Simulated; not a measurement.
## The stack of Zr2CF2 MXene under 2H-MoSe2, shifted by two thirds of the diagonal between two gates

Aim: screening and gap of the neutral stack of Zr2CF2 MXene under 2H-MoSe2, shifted by two thirds of the diagonal between oppositely charged gates.

Program: an electronic-structure code. Level of theory: plane-wave DFT, PBE-D3(BJ), built-in PAW, in the first sound run; inputs show where later runs differ. Results are calculated unless marked as measured.

## 1. Set-up

The cell holds 8 atoms: 2 F, 2 Zr, 1 C, 2 Se and 1 Mo. Its edges and angles: a = 3.304 Å, b = 3.304 Å, c = 53.022 Å, α = 90.0°, β = 90.0°, γ = 120.0°. Regions: layer 1: Zr2CF2 MXene, 5 atoms (2 F, 2 Zr and 1 C); layer 2: 2H-MoSe2, 3 atoms (2 Se and 1 Mo). Vacuum lies along c.

## 2. Relaxing the slab

The starting cell is a guess, so the in-plane lattice and the atoms are relaxed first, with the slab cut off from its images along the normal.

File input.yaml:

```yaml
crystal:
  lattice:
    - [3.3045, 0.0, 0.0]
    - [-1.65225, 2.8617809468, 0.0]
    - [0.0, 0.0, 53.0217460784]
  atoms:
    - { symbol: F, position: [0.3333333333, 0.6666666667, 0.3960639087] }
    - { symbol: Zr, position: [0.6666666667, 0.3333333333, 0.414878631] }
    - { symbol: C, position: [0.0, 0.0, 0.439354471] }
    - { symbol: Zr, position: [0.3333333333, 0.6666666667, 0.4638303111] }
    - { symbol: F, position: [0.6666666667, 0.3333333333, 0.4826450334] }
    - { symbol: Se, position: [0.0, 0.0, 0.5373395731] }
    - { symbol: Mo, position: [0.6666666667, 0.3333333333, 0.5706378322] }
    - { symbol: Se, position: [0.0, 0.0, 0.6039360913] }
  periodic: [true, true, false]
kpoints:
  mp_grid: { grid: [12, 12, 1] }
hamiltonian:
  xc: pbe
  dispersion: d3bj
scf:
  occupations: { method: fermi_dirac, width: 0.05 }
  convergence: { dr2_threshold: 1.0e-09 }
relax:
  f_tol: 0.004
  max_steps: 90
  cell: {}
output:
  write_potential: true
  write_density: true
  volumetric_format: npy
```

Launch:

```sh
$ dft run input.yaml --threads 4 --pin off --max-ram 6144MiB --backend cpu --events-out ev --progress --plain --runs-dir out
```

Numbers of over 12 decimals in the logs are rounded to 6 here.

Output:

```text
Warning: relax.cell: scf.convergence.dr2_threshold = 1e-9 eV is looser than the 1.81030776785e-10 eV advised for a relaxation that steers and ends on the stress (1e-10 eV for each atom of the cell: 8, times the square of relax.cell.stress_2d_tol = 0.05 N/m over 21.0 Å (the atoms' height at the walk's start and 5 Å past either face), 2.378e-2 GPa, over a crystal's default 0.05). What an SCF threshold leaves in a stress goes as its square root, and in the free energy as the threshold itself, and one threshold admits the most on a small cell: [figures from the program's tests cut] Set scf.convergence.dr2_threshold to 1.81030776785e-10 eV or tighter. [rest of the remark cut]
Engine: dft, aarch64-unknown-linux-gnu
Pseudopotentials: kind: paw
Pseudopotential: F, paw, valence charge 7, recommended cutoff 420 eV (normal), F.paw
Pseudopotential: Zr, paw, valence charge 12, recommended cutoff 420 eV (normal), Zr.paw
Pseudopotential: C, paw, valence charge 4, recommended cutoff 420 eV (normal), C.paw
Pseudopotential: Se, paw, valence charge 16, recommended cutoff 420 eV (normal), Se.paw
Pseudopotential: Mo, paw, valence charge 14, recommended cutoff 420 eV (normal), Mo.paw
Functional definition: PBE
  parameter kappa = 0.804
  parameter beta = 0.066725
  exchange = pbe_x(kappa = kappa, mu = beta*pi^2/3)
  correlation = pbe_c(beta = beta)
Crystal: 8 atoms, lattice volume = 501.414 Å³
Basis set: ecut = 420 eV, 9969 PW (Γ), exchange–correlation on 48×48×720 points (8 copies of the dense FFT grid, shifted against one another)
Bands: 53, of which v1, the nominal top of the filled ones, is band 44 counted from 1 (43 counted from 0)
Symmetry: 6 space group operations
Space group: P3m1 (ITA 156), of the structure as read, at distance tolerance 7.9e-5 Å
k-points: 19 of 144 (time reversal used)
Non-local potential: F, projectors of the file, l = 0: 2, l = 1: 2, l = 2: 1
Non-local potential: Zr, projectors of the file, l = 0: 3, l = 1: 2, l = 2: 2, l = 3: 2
Non-local potential: C, projectors of the file, l = 0: 2, l = 1: 2, l = 2: 1
Non-local potential: Se, projectors of the file, l = 0: 2, l = 1: 2, l = 2: 3, l = 3: 1
Non-local potential: Mo, projectors of the file, l = 0: 3, l = 1: 2, l = 2: 2, l = 3: 1
PAW form: soft (Blöchl's): semilocal exchange-correlation on the pseudo side does not see the compensation charge
PAW one-centre angular grid: F, 110 points (default); XC on 64 Gauss nodes
PAW one-centre angular grid: Zr, 590 points (default); XC on 64 Gauss nodes
PAW one-centre angular grid: C, 110 points (default); XC on 64 Gauss nodes
PAW one-centre angular grid: Se, 590 points (default); XC on 64 Gauss nodes
PAW one-centre angular grid: Mo, 590 points (default); XC on 64 Gauss nodes
Initial density: superposition of atomic densities (neutral atoms: chi_scale 0, normalization atom), corrected by the library's trained network
Initial wavefunctions: pseudopotential atomic-orbital guess
Functional: x = pbe(κ = 0.804, μ = 0.219515), c = pbe(β = 0.066725)
SCF iter   1: F=—  HF=-26138.450714 eV  |F-HF|=—  |Δ(HF+E_count)|=         —  Δρ=3.63e-3  dr2=3.63e-1  ethr=1.77e-3  ⟨swp⟩=13.3  Hψ=5717  notcnv=0
preconditioner: auto → LDOS  [metal: Δε(μ)=0.108 eV  Ē_g=8.174 eV  σ=0.050 eV  W_gap=0.48  n_scr=34 (ndim 8)  ℏωp=10.5 eV  f_vac=0.732  D(μ)=1.33/eV (n_scr^D=10)  β→1.0]
SCF iter   2: F=—  HF=-26138.919271 eV  |F-HF|=—  |Δ(HF+E_count)|=   4.69e-1  Δρ=1.38e-2  dr2=1.89e1  ethr=4.13e-4  ⟨swp⟩=5.4  Hψ=2448  notcnv=0  defer=18  recentre
SCF iter   3: F=—  HF=-26138.440141 eV  |F-HF|=—  |Δ(HF+E_count)|=   4.79e-1  Δρ=2.44e-3  dr2=2.95e-1  ethr=4.13e-4  ⟨swp⟩=4.6  Hψ=2050  notcnv=0  defer=11
SCF iter   4: F=—  HF=-26138.448078 eV  |F-HF|=—  |Δ(HF+E_count)|=   7.94e-3  Δρ=2.32e-3  dr2=2.15e-1  ethr=3.36e-4  ⟨swp⟩=3.3  Hψ=1773  notcnv=0  defer=15
SCF iter   5: F=—  HF=-26138.429562 eV  |F-HF|=—  |Δ(HF+E_count)|=   1.85e-2  Δρ=4.19e-4  dr2=2.89e-3  ethr=2.44e-4  ⟨swp⟩=3.1  Hψ=1548  notcnv=0  defer=15
SCF iter   6: F=—  HF=-26138.429764 eV  |F-HF|=—  |Δ(HF+E_count)|=   2.02e-4  Δρ=1.94e-4  dr2=2.51e-3  ethr=3.28e-6  ⟨swp⟩=3.4  Hψ=1979  notcnv=0  defer=15
SCF iter   7: F=—  HF=-26138.429790 eV  |F-HF|=—  |Δ(HF+E_count)|=   2.59e-5  Δρ=7.93e-5  dr2=3.83e-4  ethr=2.86e-6  ⟨swp⟩=1.6  Hψ=1063  notcnv=0  defer=15
SCF iter   8: F=—  HF=-26138.429798 eV  |F-HF|=—  |Δ(HF+E_count)|=   7.99e-6  Δρ=2.02e-5  dr2=8.78e-6  ethr=4.35e-7  ⟨swp⟩=2.1  Hψ=1345  notcnv=0  defer=15
SCF iter   9: F=—  HF=-26138.429791 eV  |F-HF|=—  |Δ(HF+E_count)|=   6.47e-6  Δρ=8.41e-6  dr2=1.24e-6  ethr=9.98e-9  ⟨swp⟩=3.1  Hψ=1965  notcnv=0  defer=15
SCF iter  10: F=—  HF=-26138.429626 eV  |F-HF|=—  |Δ(HF+E_count)|=   1.65e-4  Δρ=4.21e-6  dr2=3.29e-7  ethr=1.41e-9  ⟨swp⟩=3.2  Hψ=1824  notcnv=0  defer=15
SCF iter  11: F=—  HF=-26138.429626 eV  |F-HF|=—  |Δ(HF+E_count)|=   4.78e-8  Δρ=8.30e-7  dr2=6.38e-9  ethr=3.74e-10  ⟨swp⟩=2.9  Hψ=1565  notcnv=0  defer=15
SCF iter  12: F=-26138.429626 eV  HF=-26138.429626 eV  |F-HF|=1.00e-8  |Δ(HF+E_count)|=   2.07e-8  Δρ=3.38e-7  dr2=6.99e-10  ethr=1.14e-12  ⟨swp⟩=9.8  Hψ=9043  notcnv=0
SCF 1 converged in 12 iterations: F = -26138.429626 eV  dr2 = 6.99e-10
  greatest PAW one-centre occupation: 1.000 electrons in one spin orbital (limit 2), on the Se atom at site 5 (counted from 0), in its partial waves of l = 2
relax step   1: F+E_penalty+E_count = -26138.42962608 eV  Δ(F+E_penalty+E_count) = +0.000e0 eV  max|allowed force component| = 4.067e0 eV/Å  Δτ_max = 0.0000 Å  P = +3.089 N/m  Ω = 501.414 Å³  fix = [c, alpha, beta]  reactions: c +0.000 N/m  (12 SCF iters, accepted)
Crystal: 8 atoms, lattice volume = 497.493 Å³
Basis set: ecut = 420 eV, 9885 PW (Γ), exchange–correlation on 48×48×720 points (8 copies of the dense FFT grid, shifted against one another)
Initial density: handed on by an earlier stage of this run
Initial wavefunctions: those handed on with the density
iter 1 solved again at ethr=7.91e-4 eV; its pass at ethr=3.10e-3 eV (dr2=6.96e-1 eV) is discarded
SCF iter   1: F=—  HF=-26139.535662 eV  |F-HF|=—  |Δ(HF+E_count)|=         —  Δρ=9.65e-3  dr2=7.13e-1  ethr=7.91e-4  ⟨swp⟩=2.6  Hψ=5990  notcnv=0  defer=2
preconditioner: auto → LDOS  [metal: Δε(μ)=0.070 eV  Ē_g=8.348 eV  σ=0.050 eV  W_gap=0.33  n_scr=34 (ndim 8)  ℏωp=10.5 eV  f_vac=0.739  D(μ)=1.41/eV (n_scr^D=12)  β→1.0]
SCF iter   2: F=—  HF=-26140.448015 eV  |F-HF|=—  |Δ(HF+E_count)|=   9.12e-1  Δρ=1.40e-2  dr2=5.45e1  ethr=7.91e-4  ⟨swp⟩=8.8  Hψ=4001  notcnv=0  defer=39  recentre
[...]
relax step   5: F+E_penalty+E_count = -26139.57324203 eV  Δ(F+E_penalty+E_count) = -4.373e-5 eV  max|allowed force component| = 9.987e-2 eV/Å  Δτ_max = 0.0002 Å  P = -1.792 N/m  Ω = 499.424 Å³  energy of the carried Pulay correction = +6.941e-4 eV  fix = [c, alpha, beta]  reactions: c -0.000 N/m  (7 SCF iters, accepted)
relax step   6: F+E_penalty+E_count = -26139.57979574 eV  Δ(F+E_penalty+E_count) = -6.554e-3 eV  max|allowed force component| = 7.881e-2 eV/Å  Δτ_max = 0.0364 Å  P = +0.889 N/m  Ω = 493.447 Å³  energy of the carried Pulay correction = +2.795e-3 eV  fix = [c, alpha, beta]  reactions: c +0.000 N/m  (13 SCF iters, accepted)
relax step   7: F+E_penalty+E_count = -26139.58135128 eV  Δ(F+E_penalty+E_count) = -1.556e-3 eV  max|allowed force component| = 6.402e-2 eV/Å  Δτ_max = 0.0741 Å  P = -0.115 N/m  Ω = 494.695 Å³  energy of the carried Pulay correction = +2.354e-3 eV  fix = [c, alpha, beta]  reactions: c -0.000 N/m  (16 SCF iters, accepted)
relax step   8: F+E_penalty+E_count = -26139.58198436 eV  Δ(F+E_penalty+E_count) = -6.331e-4 eV  max|allowed force component| = 6.014e-3 eV/Å  Δτ_max = 0.0223 Å  P = +0.001 N/m  Ω = 494.683 Å³  energy of the carried Pulay correction = +2.358e-3 eV  fix = [c, alpha, beta]  reactions: c +0.000 N/m  (11 SCF iters, accepted)
relax step   9: F+E_penalty+E_count = -26139.58201663 eV  Δ(F+E_penalty+E_count) = -3.227e-5 eV  max|allowed force component| = 4.079e-3 eV/Å  Δτ_max = 0.0107 Å  P = +0.002 N/m  Ω = 494.754 Å³  energy of the carried Pulay correction = +2.333e-3 eV  fix = [c, alpha, beta]  reactions: c +0.000 N/m  (10 SCF iters, accepted)
relax step  10: F+E_penalty+E_count = -26139.58201272 eV  Δ(F+E_penalty+E_count) = +3.913e-6 eV  max|allowed force component| = 7.580e-4 eV/Å  Δτ_max = 0.0004 Å  P = +0.001 N/m  Ω = 494.767 Å³  energy of the carried Pulay correction = +2.329e-3 eV  fix = [c, alpha, beta]  reactions: c +0.000 N/m  (7 SCF iters, accepted)
Initial wavefunctions: pseudopotential atomic-orbital guess (no wavefunctions were taken with the density)
iter 1 solved again at ethr=1.70e-7 eV; its pass at ethr=3.10e-3 eV (dr2=1.50e-4 eV) is discarded
SCF iter   1: F=—  HF=-26139.579941 eV  |F-HF|=—  |Δ(HF+E_count)|=         —  Δρ=4.19e-5  dr2=1.30e-6  ethr=1.70e-7  ⟨swp⟩=6.6  Hψ=10209  notcnv=0
preconditioner: auto → LDOS  [metal: Δε(μ)=0.065 eV  Ē_g=8.070 eV  σ=0.050 eV  W_gap=0.30  n_scr=34 (ndim 8)  ℏωp=10.6 eV  f_vac=0.731  D(μ)=1.39/eV (n_scr^D=12)  β→1.0]
SCF iter   2: F=—  HF=-26139.579702 eV  |F-HF|=—  |Δ(HF+E_count)|=   2.39e-4  Δρ=2.50e-5  dr2=1.67e-6  ethr=1.48e-9  ⟨swp⟩=4.3  Hψ=2715  notcnv=0
SCF iter   3: F=—  HF=-26139.579701 eV  |F-HF|=—  |Δ(HF+E_count)|=   3.95e-7  Δρ=6.17e-6  dr2=3.33e-7  ethr=1.48e-9  ⟨swp⟩=2.7  Hψ=1624  notcnv=0
SCF iter   4: F=—  HF=-26139.579702 eV  |F-HF|=—  |Δ(HF+E_count)|=   2.11e-7  Δρ=1.01e-5  dr2=1.76e-6  ethr=3.79e-10  ⟨swp⟩=3.0  Hψ=1885  notcnv=0  recentre
SCF iter   5: F=—  HF=-26139.579701 eV  |F-HF|=—  |Δ(HF+E_count)|=   2.10e-7  Δρ=1.74e-6  dr2=2.59e-8  ethr=3.79e-10  ⟨swp⟩=2.9  Hψ=1814  notcnv=0
SCF iter   6: F=—  HF=-26139.579701 eV  |F-HF|=—  |Δ(HF+E_count)|=   1.67e-8  Δρ=6.14e-7  dr2=2.29e-8  ethr=2.94e-11  ⟨swp⟩=3.1  Hψ=1710  notcnv=0
SCF iter   7: F=-26139.579701 eV  HF=-26139.579701 eV  |F-HF|=6.62e-9  |Δ(HF+E_count)|=   1.17e-9  Δρ=2.34e-7  dr2=1.87e-10  ethr=1.14e-12  ⟨swp⟩=15.1  Hψ=8852  notcnv=0
SCF 11 converged in 7 iterations: F = -26139.579701 eV  dr2 = 1.87e-10
relax step  11: F+E_penalty+E_count = -26139.57970138 eV  Δ(F+E_penalty+E_count) = +2.311e-3 eV  max|allowed force component| = 1.229e-3 eV/Å  Δτ_max = 0.0000 Å  P = -0.032 N/m  Ω = 494.767 Å³  fix = [c, alpha, beta]  reactions: c -0.000 N/m  stress off target by 3.16e-2 N/m on what of the cell is left free  SCF on the basis re-selected at this cell (its energy is not comparable with the rows above)  (7 SCF iters)
basis re-selected at this cell: Δ(F+E_penalty+E_count) = +2.311e-3 eV, ΔP = -0.032 N/m vs the last step (what re-selecting the basis moved, of the pressure what is left beyond the Pulay correction that the steps carried, after the strain that the cell walked since its last selection, with what the two solves' SCF thresholds leave and, on support functions, any second-order correction that the steps lacked; it is no m [...]
WARN: The output density's exchange-correlation potential varies sharply where the density is thin. Do not read a vacuum level from v_tot or v_xc, or from such a field of the output density. On a cell that repeats whose density bears no net charge and no dipole along the vacuum's axis use v_es (v_loc + v_h of the components); under efield.dipole_correction with no amplitude use v_es + v_field, which holds any externa [...]
SCF converged after 7 iterations
Free energy (F): -26139.579701 eV
Harris-Foulkes:  -26139.579701 eV  (|F-HF|=6.62e-9)
Internal energy: -26139.568034 eV  (E = F + TS)
E sigma→0 (E₀):  -26139.573868 eV
Entropy (-TS):   -0.011667 eV (-1.458 meV/atom)
Fermi energy:    -4.002205 eV
--- Per-component energies (eV) ---
  E_band       = -2539.823551
  E_kinetic    = 1853.884732
  E_local      = -670431.472468  (includes V_loc(G=0)·N_el)
  E_nonlocal   = -717.015213
  E_hartree    = 333918.290586
  E_xc         = -927.694911
  E_vxc        = -1077.794194  (∫ρ·V_xc dr)
  E_paw        = -13431.072831  (= ΣΔE_a)
  E_vpaw       = -4.012664  (= ΣTr[D̂ρ^β])
  E_aug_tail   = 0.003012  (compensation charges beyond the density's cutoff)
  E_ewald      = 323597.843933
  E_disp       = -2.334874  (pairwise vdW)
  E_smearing   = -0.011667  (= −TS)
  E_closure    = -0.000000  (closes the sum)
  Σ components = -26139.579701   (vs F -26139.579701, Δ=0.00e0)
--- Forces (eV/Å), atoms counted from 1 ---
  atom   1  F      0.00000000     0.00000000     0.00008855
  atom   2  Zr    -0.00000000     0.00000000    -0.00073375
  atom   3  C      0.00000000     0.00000000    -0.00034912
  atom   4  Zr     0.00000000     0.00000000     0.00122879
  atom   5  F      0.00000000    -0.00000000    -0.00014464
  atom   6  Se     0.00000000    -0.00000000    -0.00059461
  atom   7  Mo     0.00000000     0.00000000     0.00008079
  atom   8  Se     0.00000000    -0.00000000     0.00042564
  max |Σ_I F_I| component: 1.65e-6 eV/Å
--- 2D stress c σ (N/m, compression-positive) ---
       -0.031563       0.000000       0.000000
       -0.000000      -0.031563       0.000000
        0.000000       0.000000      -0.000000
  P = ½ c Tr σ = -0.0316 N/m
--- Band table (eV; the first three rows and the last of 19) ---
  k-point 0: bands = [... 40 lower, -6.3799, -6.3799, -5.5985, -3.8203, -3.8203, -3.5951, -2.3508, -2.3508, ... 5 higher]
  k-point 1: bands = [... 40 lower, -6.5395, -6.2463, -5.6256, -4.0776, -3.6715, -3.5260, -2.6302, -2.5591, ... 5 higher]
  k-point 2: bands = [... 40 lower, -6.9178, -6.2958, -5.7809, -4.6414, -3.2988, -3.2463, -3.1862, -2.9034, ... 5 higher]
  k-point 18: bands = [... 40 lower, -7.4600, -7.3937, -5.2721, -3.7169, -3.5809, -2.8370, -2.7507, -2.6792, ... 5 higher]
  the weakly bound empty levels are not read free of the cell's end (no_gap_told)
--- Relaxed structure (10 steps of the walk, 10 accepted, 1 SCFs on fresh bases) ---
  F+E_penalty+E_count = -26139.57970138 eV   max|allowed force component| = 1.229e-3 eV/Å   (the final SCF, on the basis selected at the relaxed cell)
  cell:  # Å, volume = 494.7670 Å³
    - [3.282525, 0, 0]
    - [-1.641262, 2.842750, 0]
    - [0, 0, 53.0217460784]
  atoms:
    - { symbol: F, position: [0.333333, 0.666667, 0.390705] }
    - { symbol: Zr, position: [0.666667, 0.333333, 0.415892] }
    - { symbol: C, position: [-2.3104374045455868e-17, -1.8503717076822483e-17, 0.439122] }
    - { symbol: Zr, position: [0.333333, 0.666667, 0.462352] }
    - { symbol: F, position: [0.666667, 0.333333, 0.487283] }
    - { symbol: Se, position: [-1.725211094185709e-17, -1.8503717076816625e-17, 0.539571] }
    - { symbol: Mo, position: [0.666667, 0.333333, 0.571090] }
    - { symbol: Se, position: [-2.555350848436319e-17, -1.8503717076816613e-17, 0.602672] }
```

Run time: 3.4 min. Hardware: 4 threads of Arm Neoverse V1, shared host; peak memory 1.2 GiB.

This run has no spin polarisation, although Mo can carry a moment.

Relaxation path:

| step | energy less that of the first step (eV) | largest force component (eV/Å) | volume (Å³) |
| --- | --- | --- | --- |
| 1 | 0.0000 | 4.0671 | 501.41 |
| 2 | -0.8998 | 1.5537 | 497.49 |
| 3 | -1.1070 | 0.6408 | 486.02 |
| 4 | -1.1436 | 0.1004 | 499.44 |
| 5 | -1.1436 | 0.0999 | 499.42 |
| 6 | -1.1502 | 0.0788 | 493.45 |
| 7 | -1.1517 | 0.0640 | 494.69 |
| 8 | -1.1524 | 0.0060 | 494.68 |
| 9 | -1.1524 | 0.0041 | 494.75 |
| 10 | -1.1524 | 0.0008 | 494.77 |
| 11* | -1.1501 | 0.0012 | 494.77 |

Relaxation steps marked * repeat the geometry before them on a plane-wave basis chosen anew for their cell, so energy and pressure can jump there.

Forces are held to the 6 operations that the run works with; a distortion that breaks them can't arise in this run.

| cell as run | before | after | change |
| --- | --- | --- | --- |
| a (Å) | 3.304 | 3.283 | -0.7 % |
| b (Å) | 3.304 | 3.283 | -0.7 % |

The atoms that moved most (Å, along periodic axes as changes of fractional coordinates times the final cell, across vacuum about the mean position):

| atom | dx | dy | dz | length |
| --- | --- | --- | --- | --- |
| F1 | 0.000 | 0.000 | -0.284 | 0.284 |
| F5 | 0.000 | 0.000 | 0.246 | 0.246 |
| Se6 | 0.000 | 0.000 | 0.118 | 0.118 |
| Zr4 | 0.000 | 0.000 | -0.078 | 0.078 |
| Se8 | 0.000 | 0.000 | -0.067 | 0.067 |
| Zr2 | 0.000 | 0.000 | 0.054 | 0.054 |
| Mo7 | 0.000 | 0.000 | 0.024 | 0.024 |
| C3 | 0.000 | 0.000 | -0.012 | 0.012 |

Numbers from this step:

| Item | Value |
| --- | --- |
| energy at zero smearing | -26139.5739 eV |

The lattice constant a goes from 3.304 to 3.283 Å.

(Part 1 of 3 ends here.)

[Logs are printed without paths, hosts, clocks, repeated set-up lines and the standing remarks that a program may print on its own settings, such as how far it seeks lower states.]

[Hosts, paths, dates, database ids (printed as entryN), source tags and the programs' standing remarks are cut or masked in the printed files.]

[Maps of the electrostatic potential energy from the program leave out the sawtooth potential of an applied field or a dipole correction, so their vacuum need not be flat; planar profiles and work functions include it.]
